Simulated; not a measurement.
# Metal on semiconductor: SiC/WS2/ZrN

Is SiC/WS2/ZrN a contact for electrons or for holes? The semiconductor is SiC zinc blende(111), undoped, with its far face capped by hydrogen, and the metal is ZrN rock salt(111), with WS2 3R layers between them (two layers in the relaxed core). After relaxation the nearest pair at the metal is Zr–S at 2.80 Å, at a slant. The common net has a side of 3.097 Å, which strains the semiconductor by +0.0 %, the layer between by -2.3 % and the metal by -4.8 %, against typed lattice constants near PBE's. The first steps treat the bulk crystals alone.

Method: PBE+D3(BJ) DFT, plane waves, PAW files, in the first sound run; inputs show where later runs differ.

### Step 1. The starting structure

Symmetry: F-43m, No. 216, cubic system. The conventional cell has a = 4.380 Å, b = 4.380 Å, c = 4.380 Å, α = 90.00°, β = 90.00°, γ = 90.00°. Si has 4 C at 1.90 Å nearest. Nearest to C lie 4 Si at 1.90 Å. Farther neighbours are not listed.

### Step 2. Layer spacing of the electrode, electrode SiC zinc blende(111)

The electrode is held to the junction's net and relaxed along the normal; its spacing is used for the ideal lead layers.

input.yaml reads:

```yaml
crystal:
  lattice:
    - [3.097, 0.0, 0.0]
    - [-1.5485, 2.6820806755, 0.0]
    - [0.0, 0.0, 7.5866014998]
  atoms:
    - { symbol: Si, position: [0.0, 0.0, 0.0] }
    - { symbol: C, position: [0.0, 0.0, 0.25] }
    - { symbol: Si, position: [0.3333333333, 0.6666666667, 0.3333333333] }
    - { symbol: C, position: [0.3333333333, 0.6666666667, 0.5833333333] }
    - { symbol: Si, position: [0.6666666667, 0.3333333333, 0.6666666667] }
    - { symbol: C, position: [0.6666666667, 0.3333333333, 0.9166666667] }
kpoints:
  mp_grid: { grid: [12, 12, 4] }
scf:
  occupations: { method: fermi_dirac, width: 0.1 }
  max_iter: 150
hamiltonian:
  xc: pbe
  dispersion: d3bj
relax:
  f_tol: 0.01
  max_steps: 40
  cell: { fix: [a, b, angles] }
```

On the command line:

```sh
dft run input.yaml --threads 4 --pin off --max-ram 16384MiB --backend cpu --events-out ev --progress --plain --runs-dir out
```

Numbers of over 12 decimals in the logs are rounded to 6 here.

What it wrote:

```text
Engine: dft, aarch64-unknown-linux-gnu
Pseudopotentials: kind: paw
Pseudopotential: Si, paw, valence charge 4, recommended cutoff 420 eV (normal), Si.paw
Pseudopotential: C, paw, valence charge 4, recommended cutoff 420 eV (normal), C.paw
Functional definition: PBE
  parameter kappa = 0.804
  parameter beta = 0.066725
  exchange = pbe_x(kappa = kappa, mu = beta*pi^2/3)
  correlation = pbe_c(beta = beta)
Crystal: 6 atoms, lattice volume = 63.017 Å³
Basis set: ecut = 420 eV, 1225 PW (Γ), exchange–correlation on 48×48×108 points (8 copies of the dense FFT grid, shifted against one another)
Bands: 18, of which v1, the nominal top of the filled ones, is band 12 counted from 1 (11 counted from 0)
Symmetry: 18 space group operations
Space group: R3m (ITA 160), of the structure as read, at distance tolerance 4.0e-5 Å
k-points: 69 of 576 (time reversal used)
Non-local potential: Si, projectors of the file, l = 0: 2, l = 1: 2, l = 2: 2
Non-local potential: C, projectors of the file, l = 0: 2, l = 1: 2, l = 2: 1
PAW form: soft (Blöchl's): semilocal exchange-correlation on the pseudo side does not see the compensation charge
PAW one-centre angular grid: Si, 110 points (default); XC on 64 Gauss nodes
PAW one-centre angular grid: C, 110 points (default); XC on 64 Gauss nodes
Initial density: superposition of atomic densities (neutral atoms: chi_scale 0, normalization atom), corrected by the library's trained network
Initial wavefunctions: pseudopotential atomic-orbital guess
Functional: x = pbe(κ = 0.804, μ = 0.219515), c = pbe(β = 0.066725)
SCF iter   1: F=—  HF=-2663.260620 eV  |F-HF|=—  |Δ(HF+E_count)|=         —  Δρ=2.38e-3  dr2=3.80e-3  ethr=1.77e-3  ⟨swp⟩=5.7  Hψ=7146  notcnv=0
preconditioner: auto → none  [insulator: Δε(μ)=1.348 eV  Ē_g=11.854 eV  σ=0.100 eV  W_gap=1.00  n_scr=4 (ndim 8)  ℏωp=22.9 eV  f_vac=0.000  D(μ)=0.00/eV (n_scr^D=0)  ε∞_Penn≈4.7]
SCF iter   2: F=—  HF=-2663.260552 eV  |F-HF|=—  |Δ(HF+E_count)|=   6.86e-5  Δρ=5.54e-4  dr2=5.85e-5  ethr=1.58e-5  ⟨swp⟩=2.3  Hψ=2590  notcnv=0
SCF iter   3: F=—  HF=-2663.260716 eV  |F-HF|=—  |Δ(HF+E_count)|=   1.65e-4  Δρ=2.58e-4  dr2=1.20e-5  ethr=2.44e-7  ⟨swp⟩=2.8  Hψ=1980  notcnv=0
iter 4 did not close the SCF: its close was put off for the readings that it lacked (scf_convergence_deferred on its scf_iter line)
SCF iter   4: F=-2663.260763 eV  HF=-2663.260762 eV  |F-HF|=1.88e-7  |Δ(HF+E_count)|=   4.61e-5  Δρ=1.36e-5  dr2=5.17e-8  ethr=5.01e-8  ⟨swp⟩=2.0  Hψ=1946  notcnv=0
iter 5 did not close the SCF: its close was put off for the readings that it lacked (scf_convergence_deferred on its scf_iter line)
SCF iter   5: F=-2663.260763 eV  HF=-2663.260763 eV  |F-HF|=7.41e-10  |Δ(HF+E_count)|=   2.12e-7  Δρ=1.49e-6  dr2=9.24e-10  ethr=2.16e-10  ⟨swp⟩=2.0  Hψ=1968  notcnv=0
SCF iter   6: F=-2663.260763 eV  HF=-2663.260763 eV  |F-HF|=3.05e-11  |Δ(HF+E_count)|=  8.72e-10  Δρ=2.40e-7  dr2=2.16e-11  ethr=3.85e-12  ⟨swp⟩=1.4  Hψ=3467  notcnv=0
SCF 1 converged in 6 iterations: F = -2663.260763 eV  dr2 = 2.16e-11
  greatest PAW one-centre occupation: 0.643 electrons in one spin orbital (limit 2), on the C atom at site 5 (counted from 0), in its partial waves of l = 0
relax step   1: F+E_penalty+E_count = -2663.26076253 eV  Δ(F+E_penalty+E_count) = +0.000e0 eV  max|allowed force component| = 5.992e-4 eV/Å  Δτ_max = 0.0000 Å  P = -4.555 GPa  Ω = 63.017 Å³  fix = [a, b, alpha, beta, gamma]  reactions: a -4.542, b -4.542 GPa  (6 SCF iters, dr2 threshold 1.00e-7 eV, accepted)
Crystal: 6 atoms, lattice volume = 62.565 Å³
Basis set: ecut = 420 eV, 1213 PW (Γ), exchange–correlation on 48×48×108 points (8 copies of the dense FFT grid, shifted against one another)
Initial density: handed on by an earlier stage of this run
Initial wavefunctions: those handed on with the density
iter 1 solved again at ethr=1.15e-5 eV; its pass at ethr=3.10e-3 eV (dr2=2.77e-3 eV) is discarded
SCF iter   1: F=—  HF=-2663.269685 eV  |F-HF|=—  |Δ(HF+E_count)|=         —  Δρ=2.01e-3  dr2=2.86e-3  ethr=1.15e-5  ⟨swp⟩=2.8  Hψ=7187  notcnv=0
preconditioner: auto → none  [insulator: Δε(μ)=1.332 eV  Ē_g=11.925 eV  σ=0.100 eV  W_gap=1.00  n_scr=4 (ndim 8)  ℏωp=23.0 eV  f_vac=0.000  D(μ)=0.00/eV (n_scr^D=0)  ε∞_Penn≈4.7]
SCF iter   2: F=—  HF=-2663.268826 eV  |F-HF|=—  |Δ(HF+E_count)|=   8.59e-4  Δρ=4.85e-4  dr2=1.13e-4  ethr=1.15e-5  ⟨swp⟩=2.1  Hψ=1886  notcnv=0
SCF iter   3: F=—  HF=-2663.268824 eV  |F-HF|=—  |Δ(HF+E_count)|=   2.03e-6  Δρ=1.54e-4  dr2=7.55e-6  ethr=4.73e-7  ⟨swp⟩=2.2  Hψ=2070  notcnv=0
iter 4 did not close the SCF: its close was put off for the readings that it lacked (scf_convergence_deferred on its scf_iter line)
SCF iter   4: F=-2663.268825 eV  HF=-2663.268825 eV  |F-HF|=1.08e-7  |Δ(HF+E_count)|=   1.43e-6  Δρ=2.11e-5  dr2=1.06e-7  ethr=3.15e-8  ⟨swp⟩=2.0  Hψ=2070  notcnv=0
iter 5 did not close the SCF: its close was put off for the readings that it lacked (scf_convergence_deferred on its scf_iter line)
SCF iter   5: F=-2663.268825 eV  HF=-2663.268825 eV  |F-HF|=1.18e-9  |Δ(HF+E_count)|=   1.19e-7  Δρ=1.90e-6  dr2=1.07e-9  ethr=4.43e-10  ⟨swp⟩=2.5  Hψ=2020  notcnv=0
SCF iter   6: F=-2663.268825 eV  HF=-2663.268825 eV  |F-HF|=1.36e-11  |Δ(HF+E_count)|=   1.42e-9  Δρ=1.93e-7  dr2=9.33e-12  ethr=4.48e-12  ⟨swp⟩=1.0  Hψ=3516  notcnv=0
SCF 2 converged in 6 iterations: F = -2663.268825 eV  dr2 = 9.33e-12
  greatest PAW one-centre occupation: 0.644 electrons in one spin orbital (limit 2), on the C atom at site 5 (counted from 0), in its partial waves of l = 0
relax step   2: F+E_penalty+E_count = -2663.26882530 eV  Δ(F+E_penalty+E_count) = -8.063e-3 eV  max|allowed force component| = 5.768e-2 eV/Å  Δτ_max = 0.0033 Å  P = -3.047 GPa  Ω = 62.565 Å³  energy of the carried Pulay correction = +8.085e-4 eV  fix = [a, b, alpha, beta, gamma]  reactions: a -4.094, b -4.094 GPa  (6 SCF iters, dr2 threshold 6.00e-7 eV, accepted)
Crystal: 6 atoms, lattice volume = 62.492 Å³
iter 1 solved again at ethr=3.71e-7 eV; its pass at ethr=3.10e-3 eV (dr2=8.91e-5 eV) is discarded
SCF iter   1: F=—  HF=-2663.269323 eV  |F-HF|=—  |Δ(HF+E_count)|=         —  Δρ=3.84e-4  dr2=9.75e-5  ethr=3.71e-7  ⟨swp⟩=2.8  Hψ=6924  notcnv=0
preconditioner: auto → none  [insulator: Δε(μ)=1.306 eV  Ē_g=11.926 eV  σ=0.100 eV  W_gap=1.00  n_scr=4 (ndim 8)  ℏωp=23.0 eV  f_vac=0.000  D(μ)=0.00/eV (n_scr^D=0)  ε∞_Penn≈4.7]
SCF iter   2: F=—  HF=-2663.269301 eV  |F-HF|=—  |Δ(HF+E_count)|=   2.19e-5  Δρ=9.94e-5  dr2=4.61e-6  ethr=3.71e-7  ⟨swp⟩=2.1  Hψ=1891  notcnv=0
iter 3 did not close the SCF: its close was put off for the readings that it lacked (scf_convergence_deferred on its scf_iter line)
SCF iter   3: F=-2663.269300 eV  HF=-2663.269300 eV  |F-HF|=9.93e-9  |Δ(HF+E_count)|=   1.41e-6  Δρ=2.48e-5  dr2=1.96e-7  ethr=1.92e-8  ⟨swp⟩=2.7  Hψ=2085  notcnv=0
iter 4 did not close the SCF: its close was put off for the readings that it lacked (scf_convergence_deferred on its scf_iter line)
SCF iter   4: F=-2663.269300 eV  HF=-2663.269300 eV  |F-HF|=3.39e-9  |Δ(HF+E_count)|=   3.68e-9  Δρ=4.71e-6  dr2=5.79e-9  ethr=8.15e-10  ⟨swp⟩=2.1  Hψ=2074  notcnv=0
iter 5 did not close the SCF: its close was put off for the readings that it lacked (scf_convergence_deferred on its scf_iter line)
SCF iter   5: F=-2663.269300 eV  HF=-2663.269300 eV  |F-HF|=1.15e-10  |Δ(HF+E_count)|=   3.78e-9  Δρ=5.50e-7  dr2=9.89e-11  ethr=2.41e-11  ⟨swp⟩=2.9  Hψ=2202  notcnv=0
SCF iter   6: F=-2663.269300 eV  HF=-2663.269300 eV  |F-HF|=4.55e-12  |Δ(HF+E_count)|=  1.29e-10  Δρ=8.87e-8  dr2=2.14e-12  ethr=1.00e-12  ⟨swp⟩=1.0  Hψ=3586  notcnv=0
SCF 3 converged in 6 iterations: F = -2663.269300 eV  dr2 = 2.14e-12
relax step   3: F+E_penalty+E_count = -2663.26929957 eV  Δ(F+E_penalty+E_count) = -4.743e-4 eV  max|allowed force component| = 3.655e-2 eV/Å  Δτ_max = 0.0003 Å  P = -2.797 GPa  Ω = 62.492 Å³  energy of the carried Pulay correction = +9.389e-4 eV  fix = [a, b, alpha, beta, gamma]  reactions: a -4.074, b -4.074 GPa  (6 SCF iters, dr2 threshold 6.00e-7 eV, accepted)
[...]
relax step   4: F+E_penalty+E_count = -2663.26942675 eV  Δ(F+E_penalty+E_count) = -1.272e-4 eV  max|allowed force component| = 3.366e-5 eV/Å  Δτ_max = 0.0009 Å  P = -2.755 GPa  Ω = 62.481 Å³  energy of the carried Pulay correction = +9.581e-4 eV  fix = [a, b, alpha, beta, gamma]  reactions: a -4.132, b -4.132 GPa  (6 SCF iters, dr2 threshold 1.46e-7 eV, accepted)
Initial wavefunctions: pseudopotential atomic-orbital guess (no wavefunctions were taken with the density)
iter 1 solved again at ethr=7.85e-8 eV; its pass at ethr=3.10e-3 eV (dr2=1.88e-5 eV) is discarded
SCF iter   1: F=—  HF=-2663.268558 eV  |F-HF|=—  |Δ(HF+E_count)|=         —  Δρ=4.28e-5  dr2=1.56e-7  ethr=7.85e-8  ⟨swp⟩=3.0  Hψ=10468  notcnv=0
preconditioner: auto → none  [insulator: Δε(μ)=1.310 eV  Ē_g=11.926 eV  σ=0.100 eV  W_gap=1.00  n_scr=4 (ndim 8)  ℏωp=23.0 eV  f_vac=0.000  D(μ)=0.00/eV (n_scr^D=0)  ε∞_Penn≈4.7]
SCF iter   2: F=—  HF=-2663.268567 eV  |F-HF|=—  |Δ(HF+E_count)|=   8.47e-6  Δρ=2.16e-5  dr2=3.44e-8  ethr=6.49e-10  ⟨swp⟩=2.0  Hψ=2064  notcnv=0
SCF iter   3: F=—  HF=-2663.268567 eV  |F-HF|=—  |Δ(HF+E_count)|=   1.42e-7  Δρ=3.02e-6  dr2=1.10e-9  ethr=1.43e-10  ⟨swp⟩=2.0  Hψ=2041  notcnv=0
SCF iter   4: F=—  HF=-2663.268567 eV  |F-HF|=—  |Δ(HF+E_count)|=   2.63e-9  Δρ=5.21e-7  dr2=6.32e-11  ethr=4.58e-12  ⟨swp⟩=2.2  Hψ=2003  notcnv=0
iter 5 did not close the SCF: its close was put off for the readings that it lacked (scf_convergence_deferred on its scf_iter line)
SCF iter   5: F=-2663.268567 eV  HF=-2663.268567 eV  |F-HF|=1.36e-12  |Δ(HF+E_count)|=  3.64e-11  Δρ=9.57e-8  dr2=2.11e-12  ethr=1.00e-12  ⟨swp⟩=1.0  Hψ=1242  notcnv=0
SCF iter   6: F=-2663.268567 eV  HF=-2663.268567 eV  |F-HF|=4.55e-13  |Δ(HF+E_count)|=  1.36e-12  Δρ=1.39e-8  dr2=3.87e-14  ethr=1.00e-12  ⟨swp⟩=2.3  Hψ=3641  notcnv=0
SCF 5 converged in 6 iterations: F = -2663.268567 eV  dr2 = 3.87e-14
relax step   5: F+E_penalty+E_count = -2663.26856672 eV  Δ(F+E_penalty+E_count) = +8.600e-4 eV  max|allowed force component| = 2.371e-5 eV/Å  Δτ_max = 0.0000 Å  P = -2.779 GPa  Ω = 62.481 Å³  fix = [a, b, alpha, beta, gamma]  reactions: a -4.147, b -4.147 GPa  stress off target by 4.38e-2 GPa on what of the cell is left free  SCF on the basis re-selected at this cell (its energy is not comparable with the rows above)  (6 SCF iters)
basis re-selected at this cell: Δ(F+E_penalty+E_count) = +8.600e-4 eV, ΔP = -0.024 GPa vs the last step (what re-selecting the basis moved, of the pressure what is left beyond the Pulay correction that the steps carried, after the strain that the cell walked since its last selection, with what the two solves' SCF thresholds leave and, on support functions, any second-order correction that the steps lacked; it is no m [...]
SCF converged after 6 iterations
Free energy (F): -2663.268567 eV
Harris-Foulkes:  -2663.268567 eV  (|F-HF|=4.55e-13)
Internal energy: -2663.268509 eV  (E = F + TS)
E sigma→0 (E₀):  -2663.268538 eV
Entropy (-TS):   -0.000058 eV (-0.010 meV/atom)
Fermi energy:    10.176135 eV
--- Per-component energies (eV) ---
  E_band       = 84.528992
  E_kinetic    = 406.109927
  E_local      = -314.411680  (includes V_loc(G=0)·N_el)
  E_nonlocal   = 155.304386
  E_hartree    = 96.363201
  E_xc         = -316.159897
  E_vxc        = -327.654188  (∫ρ·V_xc dr)
  E_paw        = -1836.181370  (= ΣΔE_a)
  E_vpaw       = -27.545893  (= ΣTr[D̂ρ^β])
  E_aug_tail   = 0.000035  (compensation charges beyond the density's cutoff)
  E_ewald      = -852.497800
  E_disp       = -1.795312  (pairwise vdW)
  E_smearing   = -0.000058  (= −TS)
  E_closure    = 0.000000  (closes the sum)
  Σ components = -2663.268567   (vs F -2663.268567, Δ=0.00e0)
--- Forces (eV/Å), atoms counted from 1 ---
  atom   1  Si     0.00000000    -0.00000000     0.00002384
  atom   2  C     -0.00000000     0.00000000    -0.00002357
  atom   3  Si     0.00000000    -0.00000000     0.00002384
  atom   4  C     -0.00000000     0.00000000    -0.00002357
  atom   5  Si     0.00000000    -0.00000000     0.00002384
  atom   6  C     -0.00000000     0.00000000    -0.00002357
  max |Σ_I F_I| component: 8.04e-7 eV/Å
--- Stress (GPa, compression-positive) ---
       -4.146619      -0.000000      -0.000000
       -0.000000      -4.146619       0.000000
       -0.000000       0.000000      -0.043772
  P = ⅓ Tr σ = -2.7790 GPa (-27.790 kbar)
--- Relaxed structure (4 steps of the walk, 4 accepted, 1 SCFs on fresh bases) ---
  F+E_penalty+E_count = -2663.26856672 eV   max|allowed force component| = 2.371e-5 eV/Å   (the final SCF, on the basis selected at the relaxed cell)
  cell:  # Å, volume = 62.4813 Å³
    - [3.097000, 0, 0]
    - [-1.548500, 2.682081, 0]
    - [0, 0, 7.522069]
  atoms:
    - { symbol: Si, position: [-1.0254456951337849e-19, 0, -0.000279885] }
    - { symbol: C, position: [1.0254456951337851e-19, 0, 0.250280] }
    - { symbol: Si, position: [0.333333, 0.666667, 0.333053] }
    - { symbol: C, position: [0.333333, 0.666667, 0.583613] }
    - { symbol: Si, position: [0.666667, 0.333333, 0.666387] }
    - { symbol: C, position: [0.666667, 0.333333, 0.916947] }
```

Wall time 8.3 s (4 threads of Arm Neoverse V2, shared host); peak memory 0.42 GiB.

Relaxation path:

```
step  energy less that of the first step (eV)  largest force component (eV/Å)  pressure (GPa)  volume (Å³)
   1                                   0.0000                          0.0006           -4.55        63.02
   2                                  -0.0081                          0.0577           -3.05        62.56
   3                                  -0.0085                          0.0365           -2.80        62.49
   4                                  -0.0087                          0.0000           -2.76        62.48
  5*                                  -0.0078                          0.0000           -2.78        62.48
```

Relaxation steps marked * repeat the geometry before them on a plane-wave basis chosen anew for their cell, so energy and pressure can jump there.

The run keeps the 18 symmetry operations that it works with, so distortions that break them were not tested.

```csv
cell as run,before,after,change
a (Å),3.097,3.097,-0.0 %
b (Å),3.097,3.097,-0.0 %
c (Å),7.587,7.522,-0.9 %
volume (Å³/atom),10.50,10.41,-0.9 %
```

The relaxed structure:

```xyz
6
Lattice="3.0970 0.0000 0.0000 -1.5485 2.6821 0.0000 0.0000 0.0000 7.5221" Properties=species:S:1:pos:R:3 pbc="T T T"
Si    0.0000    0.0000   -0.0021
C     0.0000    0.0000    1.8826
Si    0.0000    1.7881    2.5053
C     0.0000    1.7881    4.3900
Si    1.5485    0.8940    5.0126
C     1.5485    0.8940    6.8973
```

Numbers from this step:

```
free energy  : -2663.2686 eV
Fermi energy : 10.18 eV
pressure     : -2.779 GPa
```

The relaxation ends with a largest force component of 2.4e-5 eV/Å.

(Part 1 of 5 ends here.)

[Logs are printed without paths, hosts, clocks, repeated set-up lines and the standing remarks that a program may print on its own settings, such as how far it seeks lower states.]

[Hosts, paths, dates, database ids (printed as entryN), source tags and the programs' standing remarks are cut or masked in the printed files.]
